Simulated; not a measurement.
**The puckered SnS bilayer (AB) between two gates**

How do the bands of the puckered SnS bilayer (AB) follow a displacement field between two gates?

Program: an electronic-structure code. Level of theory: plane-wave DFT, PBE-D3(BJ), built-in PAW. Results are calculated unless marked as measured.

Most raw output is cut from this account.

### 1. The starting structure

The cell holds 8 atoms: 4 Sn and 4 S. Its edges and angles: a = 4.300 Å, b = 4.080 Å, c = 47.575 Å, α = 90.0°, β = 90.0°, γ = 90.0°. Regions: layer 1: puckered SnS, 4 atoms (2 Sn and 2 S); layer 2: puckered SnS, 4 atoms (2 Sn and 2 S). Vacuum lies along c.

### 2. Relaxing the slab

The starting cell is a guess, so the in-plane lattice and the atoms are relaxed first, with the slab cut off from its images along the normal.

File input.yaml:

```yaml
crystal:
  lattice:
    - [4.3, 0.0, 0.0]
    - [0.0, 4.08, 0.0]
    - [0.0, 0.0, 47.5751999986]
  atoms:
    - { symbol: Sn, position: [0.06, 0.0, 0.4130303183] }
    - { symbol: S, position: [0.44, 0.5, 0.4151322538] }
    - { symbol: S, position: [0.94, 0.0, 0.4663690326] }
    - { symbol: Sn, position: [0.56, 0.5, 0.4684709681] }
    - { symbol: Sn, position: [0.06, 0.5, 0.5315290319] }
    - { symbol: S, position: [0.44, 0.0, 0.5336309674] }
    - { symbol: S, position: [0.94, 0.5, 0.5848677462] }
    - { symbol: Sn, position: [0.56, 0.0, 0.5869696817] }
  periodic: [true, true, false]
kpoints:
  mp_grid: { grid: [8, 8, 1] }
hamiltonian:
  xc: pbe
  dispersion: d3bj
scf:
  occupations: { method: fermi_dirac, width: 0.05 }
  convergence: { dr2_threshold: 1.0e-09 }
relax:
  f_tol: 0.004
  max_steps: 90
  cell: {}
output:
  write_potential: true
  write_density: true
  volumetric_format: npy
```

Command:

```console
$ dft run input.yaml --threads 4 --pin off --max-ram 8192MiB --backend cpu --events-out ev --progress --plain --runs-dir out
```

Elapsed: 4 min, on 4 threads of Intel Xeon Platinum 8488C (Sapphire Rapids), shared host; peak memory 1.6 GiB; 15 min of CPU time.

Relaxation path:

```
step  energy less that of the first step (eV)  largest force component (eV/Å)  volume (Å³)
   1                                   0.0000                          0.6687       834.66
   2                                  -0.3060                          0.2774       833.80
   3                                  -0.3240                          0.0941       826.66
   4                                  -0.3390                          0.0591       809.02
   5                                  -0.3418                          0.0424       801.72
   6                                  -0.3412                          0.0615       806.97
   7                                  -0.3427                          0.0072       803.79
   8                                  -0.3427                          0.0013       803.46
  9*                                  -0.3415                          0.0015       803.46
```

Relaxation steps marked * repeat the geometry before them on a plane-wave basis chosen anew for their cell, so energy and pressure can jump there. Relaxation step 6 was tried and not accepted.

Forces are held to the 4 operations that the run works with; a distortion that breaks them can't arise in this run.

```
cell as run  before  after  change
      a (Å)   4.300  4.178  -2.8 %
      b (Å)   4.080  4.042  -0.9 %
```

The atoms that moved most (Å, along periodic axes as changes of fractional coordinates times the final cell, across vacuum about the mean position):

```
atom      dx     dy      dz  length
 Sn1  -0.128  0.000  -0.131   0.184
 Sn8  -0.128  0.000   0.131   0.184
 Sn5  -0.100  0.000  -0.134   0.167
 Sn4  -0.100  0.000   0.134   0.167
  S3   0.116  0.000  -0.088   0.146
  S6   0.116  0.000   0.088   0.146
  S2   0.113  0.000   0.087   0.142
  S7   0.113  0.000  -0.087   0.142
```

The lattice constant a goes from 4.300 to 4.178 Å.

### 3. Gated layer, displacement field 0, start network

The slab is cut off from its images along the normal. Two sheets of opposite charge stand for the gates, so the stack stays neutral in a displacement field; barriers ahead of the sheets keep electrons from leaking to them. The uncharged case sets the zero.

The cell differs from the one that the last finished run ended in (c 47.575 → 46.838 Å).

File input.yaml:

```yaml
crystal:
  lattice:
    - [4.1783794672, 0.0, 0.0]
    - [0.0, 4.0418279407, 0.0]
    - [0.0, 0.0, 46.8380209556]
  atoms:
    - { symbol: Sn, position: [0.0292678552, 0.0, 0.4088558741] }
    - { symbol: S, position: [0.4669855454, 0.5, 0.4156443626] }
    - { symbol: S, position: [0.9677864851, 0.0, 0.4639570148] }
    - { symbol: Sn, position: [0.5359601143, 0.5, 0.4708309257] }
    - { symbol: Sn, position: [0.0359601143, 0.5, 0.5291690743] }
    - { symbol: S, position: [0.4677864851, 0.0, 0.5360429852] }
    - { symbol: S, position: [0.9669855454, 0.5, 0.5843556374] }
    - { symbol: Sn, position: [0.5292678552, 0.0, 0.5911441259] }
  periodic: [true, true, false]
  symmetry: { detect: true }
kpoints:
  mp_grid: { grid: [18, 18, 1] }
  band_path:
    path:
      - [0, 0, 0]
      - [0.5, 0, 0]
      - [0.5, 0.5, 0]
      - [0, 0, 0]
      - [0, 0.5, 0]
      - [0.5, 0.5, 0]
    npoints: 16
hamiltonian:
  xc: pbe
  dispersion: d3bj
scf:
  occupations: { method: fermi_dirac, width: 0.02585 }
  convergence: { dr2_threshold: 1.0e-10 }
output:
  forces: true
  eigenvalues: true
  dos: { projected: true, e_range: [-3, 3], de: 0.01 }
  write_potential: true
  write_density: true
  volumetric_format: npy
  elf: true
external_charges:
  - { charge: 0, barrier: 10, axis: 3, height: 31.188, sigma: 0.25 }
  - { charge: 0, barrier: 10, axis: 3, height: 15.65, sigma: 0.25 }
```

Wall time 2.5 min (4 threads); peak memory 3.4 GiB; 9.9 min of CPU time.

Numbers from this step:

| Quantity | Value |
| --- | --- |
| gap on the k-mesh | 1.191 eV |
| gap along the path | 1.181 eV |
| smallest direct gap along the path | 1.181 eV |
| gap, the smaller of path and mesh | 1.181 eV |
| potential beyond the upper barrier and gate, less the barrier, from the Fermi level | 3.809 eV |

Running mean over a fixed 2.8 Å (it still follows the layers) of the planar mean; beyond a gate it holds the 10 eV model barrier. Electron's electrostatic potential energy less the Fermi level against z:

```
z (Å)  electron's electrostatic potential energy less the Fermi level (eV)
    4                                                                 13.8
    5                                                                 13.8
    6                                                                 13.8
    7                                                                 13.8
    8                                                                 13.8
    9                                                                 13.8
   10                                                                 13.8
   11                                                                 13.8
   12                                                                 13.8
   13                                                                 13.8
   14                                                                 13.7
   15                                                                 11.1
   16                                                                 7.51
   17                                                                 3.60
   18                                                                0.373
   19                                                                -2.54
   20                                                                -3.24
   21                                                                -3.54
   22                                                                -2.77
   23                                                                -1.83
   24                                                                -2.08
   25                                                                -2.80
   26                                                                -3.71
   27                                                                -3.03
   28                                                                -2.35
   29                                                                0.949
   30                                                                 4.23
   31                                                                 8.11
   32                                                                 11.7
   33                                                                 13.8
   34                                                                 13.8
   35                                                                 13.8
   36                                                                 13.8
   37                                                                 13.8
   38                                                                 13.8
   39                                                                 13.8
   40                                                                 13.8
   41                                                                 13.8
   42                                                                 13.8
   43                                                                 13.8
```

The density of states has structure finer than the step of the table below, so its rows give means over 0.2 eV, whole bins alone (the curve runs from -3 to 2.26 eV). Peaks (eV: height): -2.67: 10.4, -2.43: 10.1, -1.42: 7.15, -1.09: 13.1, -1.03: 13.5, 1.09: 8.30, 2.20: 7.61.

The density of states by energy, zero at the Fermi level of the run, which the smearing sets inside the gap; means over each step:

```
energy (eV)  density of states (states/eV a cell)
       -2.8                                  6.19
       -2.6                                  9.20
       -2.4                                  8.04
       -2.2                                  4.54
       -2.0                                  3.32
       -1.8                                  3.11
       -1.6                                  4.73
       -1.4                                  5.72
       -1.2                                  6.11
       -1.0                                  7.94
       -0.8                                  1.12
       -0.6                                 0.194
       -0.4                                     0
       -0.2                                     0
        0.0                                     0
        0.2                                     0
        0.4                                     0
        0.6                                 0.358
        0.8                                  1.37
        1.0                                  4.00
        1.2                                  4.88
        1.4                                  4.90
        1.6                                  3.97
        1.8                                  4.16
        2.0                                  4.52
```

Projected DOS per atom over height of the atomic layer and energy from the Fermi level. Layers: SnS SnS SnS SnS from below.

Values in states/eV, 22 rows by 4 columns, each cell a mean:
```
0.75 0.54 0.54 0.75
0.58 0.42 0.42 0.58
0.49 0.45 0.45 0.49
0.52 0.66 0.66 0.52
0.60 0.64 0.64 0.60
0.31 0.33 0.33 0.31
0.10 0.11 0.11 0.10
0.00 0.00 0.00 0.00
0.00 0.00 0.00 0.00
0.00 0.00 0.00 0.00
0.00 0.00 0.00 0.00
0.00 0.00 0.00 0.00
0.07 0.13 0.13 0.07
0.87 0.84 0.84 0.87
0.92 0.54 0.54 0.92
0.66 0.78 0.78 0.66
0.43 0.46 0.46 0.43
0.41 0.38 0.38 0.41
0.58 0.49 0.49 0.58
1.01 0.96 0.96 1.01
0.98 1.09 1.09 0.98
0.79 0.77 0.77 0.79
```
Columns: height of the atomic layer (Å) from 19.3 to 27.5 (not evenly spaced); rows upwards: energy from the Fermi level (eV) from -2.98 to 2.22.

Electronic bands along the path, in eV, zero at the Fermi level of the run, which the smearing sets inside the gap:

```
  point  band 37  band 38  band 39  band 40  band 41  band 42  band 43  band 44
      Γ    -2.47    -2.46    -0.95    -0.90     0.60     2.19     2.60     2.82
halfway    -1.58    -1.46    -1.11    -0.95     1.09     1.19     2.11     2.31
      X    -1.27    -1.27    -0.83    -0.83     1.04     1.04     1.45     1.45
halfway    -2.30    -2.30    -1.72    -1.72     1.59     1.59     2.67     2.67
      S    -2.38    -2.38    -2.28    -2.28     2.45     2.45     2.77     2.77
halfway    -1.92    -1.84    -1.06    -1.02     1.10     1.49     2.04     2.19
      Γ    -2.47    -2.46    -0.95    -0.90     0.60     2.19     2.60     2.82
halfway    -1.46    -1.43    -1.39    -1.11     1.13     1.50     1.83     2.07
      Y    -1.52    -1.16    -1.11    -0.63     0.97     1.13     1.16     1.18
halfway    -2.26    -2.07    -1.95    -1.92     1.51     1.72     2.41     2.54
      S    -2.38    -2.38    -2.28    -2.28     2.45     2.45     2.77     2.77
```

Valence density in the ca plane at fractional y = 0.000, with atoms of Sn and S within 0.2 Å of it. It is the smooth field of the valence electrons, not physical close to the nuclei.

Ten steps, logarithmic in the rise over the least value, from '0' (0 e/Å³) to '9' (13 e/Å³), each cell a mean:
```
00000000000000000013688632443343200000000000
00000000000000000012355322344443100001110001
00000000000000000001222111233332100112221112
00000000000000000000011000112211001234432224
00000000000000000000000000001100001244444336
00000000000000000000000000000000001344244336
00000000000000000000011100000000001244444224
00000000000000000001222211111111001234443212
00000000000000000012455421223321000122321111
00000000000000000013688632344443100011110000
00000000000000000024799743344343200000000000
```
Columns run along c (16.0 Å, from fractional 0.24 to 0.58 of the cell), rows up along a (4.2 Å). Atoms in or near the plane, at fractional coordinates: Sn at (0.41, 0.03), S at (0.46, 0.97), S at (0.54, 0.47).

ELF in the ca plane at fractional y = 0.000, with atoms of Sn and S within 0.2 Å of it. It is the smooth field of the valence electrons, not physical close to the nuclei.

Ten even steps from '0' (0.00) to '9' (0.88), each cell a mean:
```
00000000000001479985300225982179720000000000
00000000000000257986433325897798510013321001
00000000000000013566543212688986200368874212
00000000000000000122221100246652002799998423
00000000000000000000000000012210005997589632
00000000000000000000000000000000015993069732
00000000000000000011111100001110004895379733
00000000000000002344332211245542002689888522
00000000000000135775432322589997200367875211
00000000000001368975200224898999510023431000
00000000000001479975100125983389720000100000
```
Columns run along c (16.0 Å, from fractional 0.24 to 0.58 of the cell), rows up along a (4.2 Å). Atoms in or near the plane, at fractional coordinates: Sn at (0.41, 0.03), S at (0.46, 0.97), S at (0.54, 0.47).

Electrostatic potential energy in the ca plane at fractional y = 0.000, with atoms of Sn and S within 0.2 Å of it. With pseudopotentials it is smooth inside the atoms' cores, unlike the true potential.

Ten even steps from '0' (-37 eV) to '9' (10 eV), each cell a mean:
```
99999999999988777764488436500004777777777777
99999999999988777776433356620026777777777776
99999999999988777777655667765467777777677765
99999999999988777777777777777777777763346653
99999999999988777777777777777777777620004644
99999999999988777777777777777777777610103643
99999999999988777777776777777777777620004653
99999999999988777776555567777777777752236765
99999999999988777775333356765567777776667777
99999999999988777764489536631036777777777777
99999999999988777763699736500005777777777777
```
Columns run along c (16.0 Å, from fractional 0.24 to 0.58 of the cell; values clipped at the 3rd and 97th percentile), rows up along a (4.2 Å). Atoms in or near the plane, at fractional coordinates: Sn at (0.41, 0.03), S at (0.46, 0.97), S at (0.54, 0.47).

The gap, the smaller of path and mesh, is 1.181 eV.

### 4. Gated layer, displacement field 0.905 V/nm

Edit input.yaml of step 3 so:

```diff
@@ -36,3 +36,2 @@
   eigenvalues: true
-  dos: { projected: true, e_range: [-3, 3], de: 0.01 }
   write_potential: true
@@ -40,5 +39,6 @@
   volumetric_format: npy
-  elf: true
 external_charges:
   - { charge: 0, barrier: 10, axis: 3, height: 31.188, sigma: 0.25 }
+  - { charge: -0.008444, axis: 3, height: 32.688, sigma: 0.5 }
   - { charge: 0, barrier: 10, axis: 3, height: 15.65, sigma: 0.25 }
+  - { charge: 0.008444, axis: 3, height: 14.15, sigma: 0.5 }
```

Run time: 2.6 min. Hardware: 4 threads; peak memory 2.9 GiB.

This step gave:

```
gap on the k-mesh                                                                   : 1.189 eV
gap along the path                                                                  : 1.180 eV
smallest direct gap along the path                                                  : 1.180 eV
gap, the smaller of path and mesh                                                   : 1.180 eV
potential beyond the upper barrier and gate, less the barrier, from the Fermi level : 4.169 eV
```

The electronic bands at the labelled points (eV, zero at the Fermi level of the run, which the smearing sets inside the gap):

```
  point  band 37  band 38  band 39  band 40  band 41  band 42  band 43  band 44
      Γ    -2.47    -2.46    -0.96    -0.90     0.60     2.19     2.60     2.82
halfway    -1.58    -1.46    -1.11    -0.95     1.09     1.19     2.11     2.31
      X    -1.28    -1.26    -0.85    -0.82     1.03     1.06     1.44     1.46
halfway    -2.31    -2.29    -1.73    -1.71     1.59     1.60     2.67     2.67
      S    -2.40    -2.35    -2.30    -2.26     2.44     2.46     2.74     2.80
halfway    -1.92    -1.84    -1.07    -1.01     1.10     1.49     2.04     2.19
      Γ    -2.47    -2.46    -0.96    -0.90     0.60     2.19     2.60     2.82
halfway    -1.47    -1.42    -1.39    -1.11     1.13     1.50     1.83     2.07
      Y    -1.52    -1.17    -1.10    -0.63     0.97     1.13     1.16     1.18
halfway    -2.26    -2.07    -1.95    -1.92     1.51     1.72     2.41     2.54
      S    -2.40    -2.35    -2.30    -2.26     2.44     2.46     2.74     2.80
```

The gap, the smaller of path and mesh, is 1.180 eV.

### 5. Gated layer, displacement field 1.81 V/nm

Edit input.yaml of step 4 so:

```diff
@@ -41,4 +41,4 @@
   - { charge: 0, barrier: 10, axis: 3, height: 31.188, sigma: 0.25 }
-  - { charge: -0.008444, axis: 3, height: 32.688, sigma: 0.5 }
+  - { charge: -0.016888, axis: 3, height: 32.688, sigma: 0.5 }
   - { charge: 0, barrier: 10, axis: 3, height: 15.65, sigma: 0.25 }
-  - { charge: 0.008444, axis: 3, height: 14.15, sigma: 0.5 }
+  - { charge: 0.016888, axis: 3, height: 14.15, sigma: 0.5 }
```

Run time: 2.6 min. Hardware: 4 threads; peak memory 2.9 GiB.

The gap, the smaller of path and mesh, is 1.174 eV.

### 6. Gated layer, displacement field 2.71 V/nm

Edit input.yaml of step 5 so:

```diff
@@ -41,4 +41,4 @@
   - { charge: 0, barrier: 10, axis: 3, height: 31.188, sigma: 0.25 }
-  - { charge: -0.016888, axis: 3, height: 32.688, sigma: 0.5 }
+  - { charge: -0.025332, axis: 3, height: 32.688, sigma: 0.5 }
   - { charge: 0, barrier: 10, axis: 3, height: 15.65, sigma: 0.25 }
-  - { charge: 0.016888, axis: 3, height: 14.15, sigma: 0.5 }
+  - { charge: 0.025332, axis: 3, height: 14.15, sigma: 0.5 }
```

Run time: 2.7 min. Hardware: 4 threads; peak memory 2.9 GiB; 11 min of CPU time.

The gap, the smaller of path and mesh, is 1.164 eV.

(Continued in part 2 of 2.)

[Logs are printed without paths, hosts, clocks, repeated set-up lines and the standing remarks that a program may print on its own settings, such as how far it seeks lower states.]

[Hosts, paths, dates, database ids (printed as entryN), source tags and the programs' standing remarks are cut or masked in the printed files.]

[Maps of the electrostatic potential energy from the program leave out the sawtooth potential of an applied field or a dipole correction, so their vacuum need not be flat; planar profiles and work functions include it.]

[The density of states shown here was stored with 400 of the rows of the run's finer table, so its peaks can read low, often by over a quarter, or be missed, and its means over a window can be off by a tenth or more.]
